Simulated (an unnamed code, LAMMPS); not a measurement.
**A faulty run on liquid 1,3,5-triphenylbenzene at 473 K (84 atoms)**

Program: the unnamed code. The cell: 48 C and 36 H.

Input file input.yaml:

```yaml
crystal:
  lattice:
    - [9.95972, 0.0, 0.0]
    - [0.0, 9.95972, 0.0]
    - [0.0, 0.0, 9.95972]
  atoms:
    - { symbol: C, position: [0.09287, 0.05782, 0.83815] }
    - { symbol: C, position: [0.1587, 0.17194, 0.78192] }
    - { symbol: C, position: [0.15014, 0.28962, 0.84827] }
    - { symbol: C, position: [0.09386, 0.30164, 0.97508] }
    - { symbol: C, position: [0.03266, 0.18879, 0.02235] }
    - { symbol: C, position: [0.01731, 0.06785, 0.95548] }
    - { symbol: C, position: [0.95028, 0.94997, 0.01156] }
    - { symbol: C, position: [0.91226, 0.9403, 0.14074] }
    - { symbol: C, position: [0.84077, 0.83287, 0.19087] }
    - { symbol: C, position: [0.79525, 0.83845, 0.33007] }
    - { symbol: C, position: [0.88048, 0.80751, 0.43123] }
    - { symbol: C, position: [0.84437, 0.79113, 0.56645] }
    - { symbol: C, position: [0.71332, 0.81273, 0.61805] }
    - { symbol: C, position: [0.62388, 0.85209, 0.51712] }
    - { symbol: C, position: [0.66206, 0.85453, 0.3763] }
    - { symbol: C, position: [0.81154, 0.72006, 0.11934] }
    - { symbol: C, position: [0.82215, 0.72953, 0.9839] }
    - { symbol: C, position: [0.78395, 0.62006, 0.89514] }
    [... 60 atom lines left out ...]
    - { symbol: H, position: [0.35008, 0.63432, 0.1842] }
    - { symbol: H, position: [0.22366, 0.797, 0.28736] }
    - { symbol: H, position: [0.18694, 0.81365, 0.52689] }
    - { symbol: H, position: [0.30274, 0.64423, 0.67609] }
    - { symbol: H, position: [0.45708, 0.4854, 0.57389] }
    - { symbol: H, position: [0.36786, 0.36032, 0.19688] }
kpoints:
  mp_grid: { grid: [1, 1, 1] }
hamiltonian:
  xc: pbe
  dispersion: d4
scf:
  occupations: { method: fermi_dirac, width: 0.3 }
  n_extra_bands: 0
  max_iter: 100
output:
  forces: true
```

Launch:

```sh
dft run input.yaml --threads 4 --pin off --max-ram 8192MiB --backend cpu --events-out ev --progress --plain --runs-dir out
```

Log:

```text
Error: inconsistent input (scf.n_extra_bands, scf.occupations.method): n_bands = 114 leaves no empty band above the 114 bands per channel that the deck's 228 electrons occupy, and the occupations search for the Fermi level (a smearing at a finite width, or tetrahedra): [...]
```

It took 0.04 s on 4 threads of Arm Neoverse V2, shared host; peak memory 0.064 GiB.

Q: Name the fault and the fix.

Too few bands: scf.n_extra_bands = 0, scf.occupations.method = "fermi_dirac" and scf.occupations.width = 0.3.

The fix is to take out scf.n_extra_bands.

The program refused it before any cycle.

[Logs are printed without paths, hosts, clocks, repeated set-up lines and the standing remarks that a program may print on its own settings, such as how far it seeks lower states.]

[Hosts, paths, dates, database ids (printed as entryN), source tags and the programs' standing remarks are cut or masked in the printed files.]
